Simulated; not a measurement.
# Ni(111) with 4 thermally displaced layers, 2x2: scattering by thermal displacements, part 3 of 3

Aim: the resistivity of Ni at 800 K from frozen thermal displacements between perfect leads.

unnamed code; plane-wave DFT, PBE, PAW files, collinear spin; ballistic transport by layer matching (Landauer), zero bias; PAW set soft_1.

So far. Step 3 (With 8 displaced layers): Nearest the Fermi level spin up passes 2.35 of 2.49 channels of the lower lead and spin down 3.25 of 7.16.

## Step 4: With 12 displaced layers

Each atom of 12 layers is moved at random, by amounts drawn from a normal law 0.0994 Å wide in each direction from the Debye model (450 K) at 800 K. A fresh draw is used; the growth of the resistance with length is what counts.

System of this step: Ni(111) with 12 thermally displaced layers, 2x2. The cell holds 72 atoms: 72 Ni. Its edges and angles: a = 4.984 Å, b = 4.984 Å, c = 36.622 Å, α = 90.0°, β = 90.0°, γ = 120.0°. It derives from Ni. Regions: lead, 24 atoms (24 Ni); scattering region, 48 atoms (48 Ni). The structure is stacked along c, and the current runs across the ab planes.

File input.yaml:

```yaml
crystal:
  lattice:
    - [4.9836885938, 0.0, 0.0]
    - [-2.4918442969, 4.3160009268, 0.0]
    - [0.0, 0.0, 36.6224822752]
  atoms:
    - { symbol: Ni, position: [0.0, 0.0, 0.0277777778], spin: 1.0 }
    - { symbol: Ni, position: [0.0, 0.5, 0.0277777778], spin: 1.0 }
    - { symbol: Ni, position: [0.5, 0.0, 0.0277777778], spin: 1.0 }
    - { symbol: Ni, position: [0.5, 0.5, 0.0277777778], spin: 1.0 }
    - { symbol: Ni, position: [0.1666666667, 0.3333333333, 0.0833333333], spin: 1.0 }
    - { symbol: Ni, position: [0.1666666667, 0.8333333333, 0.0833333333], spin: 1.0 }
    - { symbol: Ni, position: [0.6666666667, 0.3333333333, 0.0833333333], spin: 1.0 }
    - { symbol: Ni, position: [0.6666666667, 0.8333333333, 0.0833333333], spin: 1.0 }
    - { symbol: Ni, position: [0.3333333333, 0.1666666667, 0.1388888889], spin: 1.0 }
    - { symbol: Ni, position: [0.3333333333, 0.6666666667, 0.1388888889], spin: 1.0 }
    - { symbol: Ni, position: [0.8333333333, 0.1666666667, 0.1388888889], spin: 1.0 }
    - { symbol: Ni, position: [0.8333333333, 0.6666666667, 0.1388888889], spin: 1.0 }
    - { symbol: Ni, position: [0.0022378284, 0.9917337188, 0.1892828771], spin: 1.0 }
    - { symbol: Ni, position: [0.988572069, 0.4814889186, 0.1973763085], spin: 1.0 }
    - { symbol: Ni, position: [0.4952016016, 0.0019225555, 0.1921383775], spin: 1.0 }
    - { symbol: Ni, position: [0.4896824201, 0.4997343773, 0.1904127229], spin: 1.0 }
    - { symbol: Ni, position: [0.1714425718, 0.3308903393, 0.2467816265], spin: 1.0 }
    - { symbol: Ni, position: [0.1247401755, 0.8451496497, 0.2491922741], spin: 1.0 }
    - { symbol: Ni, position: [0.6533757425, 0.3278943581, 0.2549304211], spin: 1.0 }
    - { symbol: Ni, position: [0.6666708291, 0.8353282975, 0.2459636705], spin: 1.0 }
    - { symbol: Ni, position: [0.3767563357, 0.1877977128, 0.3084515136], spin: 1.0 }
    - { symbol: Ni, position: [0.3448401319, 0.6877785231, 0.3065624085], spin: 1.0 }
    - { symbol: Ni, position: [0.8438112644, 0.1631614475, 0.3015550136], spin: 1.0 }
    - { symbol: Ni, position: [0.8315722174, 0.6221018091, 0.3049043007], spin: 1.0 }
    - { symbol: Ni, position: [0.9839113652, 0.9759814557, 0.3627752979], spin: 1.0 }
    - { symbol: Ni, position: [0.9909734181, 0.4899383045, 0.3625221062], spin: 1.0 }
    - { symbol: Ni, position: [0.5064893413, 0.0319901737, 0.362065058], spin: 1.0 }
    - { symbol: Ni, position: [0.4681494674, 0.4552208273, 0.3575615051], spin: 1.0 }
    - { symbol: Ni, position: [0.1877616238, 0.3321678502, 0.4158981865], spin: 1.0 }
    - { symbol: Ni, position: [0.1846720052, 0.8037921068, 0.4150770284], spin: 1.0 }
    - { symbol: Ni, position: [0.6639926206, 0.3468375104, 0.4148656475], spin: 1.0 }
    - { symbol: Ni, position: [0.6359471324, 0.7963644721, 0.4186463239], spin: 1.0 }
    - { symbol: Ni, position: [0.3439266046, 0.1556950363, 0.4726655723], spin: 1.0 }
    - { symbol: Ni, position: [0.3021172229, 0.6558001423, 0.4759623645], spin: 1.0 }
    - { symbol: Ni, position: [0.8626460597, 0.219877606, 0.4700855621], spin: 1.0 }
    - { symbol: Ni, position: [0.8426561766, 0.6621638909, 0.4737580093], spin: 1.0 }
    - { symbol: Ni, position: [0.9933935706, 0.9870748136, 0.5254228245], spin: 1.0 }
    - { symbol: Ni, position: [0.0602638422, 0.4982186339, 0.5223039995], spin: 1.0 }
    - { symbol: Ni, position: [0.4948712554, 0.0156162141, 0.5264206158], spin: 1.0 }
    - { symbol: Ni, position: [0.5386784995, 0.5230866502, 0.5273642883], spin: 1.0 }
    - { symbol: Ni, position: [0.1456769523, 0.3101913448, 0.5814334294], spin: 1.0 }
    - { symbol: Ni, position: [0.1511531392, 0.8610722837, 0.5876509379], spin: 1.0 }
    - { symbol: Ni, position: [0.6280040851, 0.3061175028, 0.5785331001], spin: 1.0 }
    - { symbol: Ni, position: [0.6116701671, 0.7617900026, 0.5802328704], spin: 1.0 }
    - { symbol: Ni, position: [0.355220672, 0.1587053393, 0.6412084683], spin: 1.0 }
    - { symbol: Ni, position: [0.3438557882, 0.7072173251, 0.6394296219], spin: 1.0 }
    - { symbol: Ni, position: [0.8551069638, 0.2254526026, 0.638008182], spin: 1.0 }
    - { symbol: Ni, position: [0.8113002052, 0.6713169396, 0.6387834798], spin: 1.0 }
    - { symbol: Ni, position: [0.0106554192, 0.978773467, 0.6966286701], spin: 1.0 }
    - { symbol: Ni, position: [0.0093198506, 0.4846222172, 0.6948875341], spin: 1.0 }
    - { symbol: Ni, position: [0.510443635, 0.0540272783, 0.6925332138], spin: 1.0 }
    - { symbol: Ni, position: [0.4786891935, 0.4754522426, 0.693504975], spin: 1.0 }
    - { symbol: Ni, position: [0.1753910996, 0.3510166032, 0.7483429694], spin: 1.0 }
    - { symbol: Ni, position: [0.1466493813, 0.8007095795, 0.7477542001], spin: 1.0 }
    - { symbol: Ni, position: [0.7336240777, 0.357314637, 0.7478789977], spin: 1.0 }
    - { symbol: Ni, position: [0.6287566957, 0.8108642807, 0.749941125], spin: 1.0 }
    - { symbol: Ni, position: [0.3254541677, 0.1495229891, 0.8020634345], spin: 1.0 }
    - { symbol: Ni, position: [0.3669052739, 0.6770696216, 0.8045388737], spin: 1.0 }
    - { symbol: Ni, position: [0.8228341534, 0.1544708311, 0.7975863113], spin: 1.0 }
    - { symbol: Ni, position: [0.8233122238, 0.6420105145, 0.8028339914], spin: 1.0 }
    - { symbol: Ni, position: [0.0, 0.0, 0.8611111111], spin: 1.0 }
    - { symbol: Ni, position: [0.0, 0.5, 0.8611111111], spin: 1.0 }
    - { symbol: Ni, position: [0.5, 0.0, 0.8611111111], spin: 1.0 }
    - { symbol: Ni, position: [0.5, 0.5, 0.8611111111], spin: 1.0 }
    - { symbol: Ni, position: [0.1666666667, 0.3333333333, 0.9166666667], spin: 1.0 }
    - { symbol: Ni, position: [0.1666666667, 0.8333333333, 0.9166666667], spin: 1.0 }
    - { symbol: Ni, position: [0.6666666667, 0.3333333333, 0.9166666667], spin: 1.0 }
    - { symbol: Ni, position: [0.6666666667, 0.8333333333, 0.9166666667], spin: 1.0 }
    - { symbol: Ni, position: [0.3333333333, 0.1666666667, 0.9722222222], spin: 1.0 }
    - { symbol: Ni, position: [0.3333333333, 0.6666666667, 0.9722222222], spin: 1.0 }
    - { symbol: Ni, position: [0.8333333333, 0.1666666667, 0.9722222222], spin: 1.0 }
    - { symbol: Ni, position: [0.8333333333, 0.6666666667, 0.9722222222], spin: 1.0 }
magnetization:
  spin_polarized: true
kpoints:
  mp_grid: { grid: [5, 5, 1] }
hamiltonian:
  xc: pbe
  pseudopotentials: { kind: paw, paw: { folder: soft_1 } }
scf:
  occupations: { method: fermi_dirac, width: 0.1 }
output:
  transmission:
    leads: [[0, 4]]
    kmesh: [10, 10]
    e_range: [-0.05, 0.05]
    de: 0.05
  write_potential: true
  write_density: true
  volumetric_format: npy
```

Run with:

```
$ dft run input.yaml --threads 4 --pin off --max-ram 15360MiB --backend cpu --events-out ev --progress --plain --runs-dir out
```

Numbers of over 12 decimals in the logs are rounded to 6 here.

The log of the run:

```text
[...]
Crystal: 72 atoms, lattice volume = 787.735 Å³
Basis set: ecut = 420 eV, 15381 PW (Γ)
Bands: 821, of which v1, the nominal top of the filled ones, is band 648 counted from 1 (647 counted from 0)
Symmetry: 1 space group operations
[...]
k-points: 13 of 25 (time reversal used)
[...]
Starting moments: Σ|m| = 72 μB on 72 of 72 sites
[...]
SCF iter  22: F=-420453.991936 eV  HF=-420453.991936 eV  |F-HF|=9.02e-8  |Δ(HF+E_count)|=   1.05e-9  Δρ=2.06e-6 (↑5.40e-7 ↓2.06e-6)  dr2=9.52e-8  dr2_m=4.55e-9  M=47.304 μB ∫|m|=53.358 μB  ethr=4.88e-12  ⟨swp⟩=7.7  Hψ=89901  notcnv=0
SCF 1 converged in 22 iterations: F = -420453.991936 eV  dr2 = 9.52e-8
[...]
transmission: 486 of 4784 steps passed
transmission: 963 of 4784 steps passed
[...]
transmission: 4784 of 4784 steps passed
[...]
SCF converged after 22 iterations
Magnetization: 47.3038 μB (671.6519 up, 624.3481 down)
Absolute magnetization: 53.4293 μB (∫|ρ↑−ρ↓|, with the PAW one-centre terms)
[...]
Per-site moments (μB) at R_I (Å): [(0.700331, 1.027886), (0.698953, 1.027886), (0.702303, 1.027886), (0.700029, 1.027886), (0.696753, 1.027886), (0.693736, 1.027886), (0.691728, 1.027886), (0.702115, 1.027886), (0.687026, 0.963019), (0.701953, 0.968103), (0.698139, 0.976899), (0.693747, 0.956382), (0.686047, 0.956382), (0.705360, 0.954262), (0.700900, 0.992591), (0.696721, 0.968103), (0.699990, 0.954262), (0.701703,  [...]
Free energy (F): -420453.991936 eV
[...]
Internal energy: -420450.175069 eV  (E = F + TS)
E sigma→0 (E₀):  -420452.083503 eV
Entropy (-TS):   -3.816867 eV (-53.012 meV/atom)
Fermi energy:    17.843347 eV
[...]
--- Band table (eV; the first three rows and the last of 26) ---
  k-point 0 ↑: bands = [... 644 lower, 17.2777, 17.2813, 17.2870, 17.2887, 17.2901, 17.2938, 17.2985, 17.3028, ... 169 higher]
  k-point 1 ↑: bands = [... 644 lower, 17.2181, 17.2258, 17.2293, 17.2379, 17.2406, 17.2534, 17.2619, 17.2770, ... 169 higher]
  k-point 2 ↑: bands = [... 644 lower, 17.2105, 17.2129, 17.2213, 17.2234, 17.2281, 17.2388, 17.2427, 17.2455, ... 169 higher]
  k-point 12 ↓: bands = [... 644 lower, 18.0159, 18.0250, 18.0416, 18.0470, 18.0562, 18.0680, 18.0790, 18.0810, ... 169 higher]
--- Transmission ---
  basis      : 199 plane waves across, 46 finite elements along
  points     : 52, standing for a mesh of 10 x 10
[...]
channels       : 2.490000e0 up, 7.160000e0 down
[...]
junction   : crystal 0 to crystal 0, 0.69 to 35.28 Å
    transmission   : 2.223888e0 up, 2.369364e0 down
[...]
```

Wall time 40 min (4 threads of Intel Xeon 6975P-C (Granite Rapids), shared host); peak memory 10 GiB.

Numbers from this step:

| Property | Result |
| --- | --- |
| free energy | -420453.9919 eV |
| energy at zero smearing | -420452.0835 eV |
| magnetization | 47.30 μB |
| absolute magnetization | 53.43 μB |
| transmission, spin up | 2.224 |
| transmission, spin down | 2.369 |
| step of the lead's potential | 5.4 meV |

Per spin. Transmission, zone mean against energy, zero at the Fermi level:

| energy (eV) | T up | T down |
| --- | --- | --- |
| -0.0500 | 2.21 | 2.18 |
| 0.0000 | 2.22 | 2.37 |
| 0.0500 | 2.26 | 2.18 |

Nearest the Fermi level spin up passes 2.22 of 2.49 channels of the lower lead and spin down 2.37 of 7.16.

## Step 5: The fit

This step: plane-wave DFT, PBE, PAW files, collinear spin; ballistic transport by layer matching (Landauer), zero bias; resistivity from the slope of the area resistance; PAW set soft_1.

This step gave:

* resistivity: 11.73 µΩ cm
* intercept: -0.04913 fΩ m²
* scatter about the fit: 0.02025 fΩ m²

Resistance, by row:

| run | length (Å) | T | channels N | RA (fΩ m²) | RA, spin up | RA, spin down |
| --- | --- | --- | --- | --- | --- | --- |
| n4 | 8.138 | 7.029 | 9.383 | 0.06062 | 0.07153 | 0.3972 |
| n8 | 16.28 | 5.519 | 9.39 | 0.1131 | 0.1284 | 0.9497 |
| n12 | 24.41 | 4.472 | 9.417 | 0.2515 | 0.2961 | 1.669 |

Area resistance against length of the displaced region:

| length of the displaced region (Å) | area resistance (fΩ m²) |
| --- | --- |
| 8.14 | 0.0606 |
| 16.28 | 0.113 |
| 24.41 | 0.251 |

The area resistance goes from 0.061 to 0.25 fΩ m² between 8.1 and 24.4 Å, a slope of 12 µΩ cm.

By hand from the end points: (0.2515 − 0.06062) fΩ m² / (24.41 − 8.14) Å = 12 µΩ cm, since 1 fΩ m² per Å is 1000 µΩ cm.

## Step 6: Outcome

```json
{
 "resistivity from the slope": "11.7 µΩ cm",
 "area resistance over 8.14 Å": "0.0606 fΩ m²",
 "area resistance over 16.3 Å": "0.113 fΩ m²",
 "area resistance over 24.4 Å": "0.251 fΩ m²"
}
```

The slope gives 12 µΩ cm. The points scatter by 0.020 fΩ m² about the line, with one random draw a length in a 2x2 cell, so the slope is a rough value. The mean square of the displacements drawn is 0.78, 0.99 and 1.2 of the nominal one at the three lengths; with each resistance scaled back by that, the slope is 8.4 µΩ cm, the value used below. Read with a model of isotropic scattering on a spherical Fermi surface and the lead's 1.7×10¹⁵ S/m², this slope means a mean free path near 58 Å; over these lengths the model's slope is 1.09 times its bulk resistivity, which would be 7.6 µΩ cm. Uncorrelated displacements put too much weight on short waves, which scatter strongly; with the sideways repeat of a small cell, one draw and three short lengths, the method is good to a factor of two or three. Spin disorder, a large part of this metal's resistivity when warm, is absent. One magnetic start was tried, and the two spins conduct in parallel without mixing.

[Logs are printed without paths, hosts, clocks, repeated set-up lines and the standing remarks that a program may print on its own settings, such as how far it seeks lower states.]

[Hosts, paths, dates, database ids (printed as entryN), source tags and the programs' standing remarks are cut or masked in the printed files.]
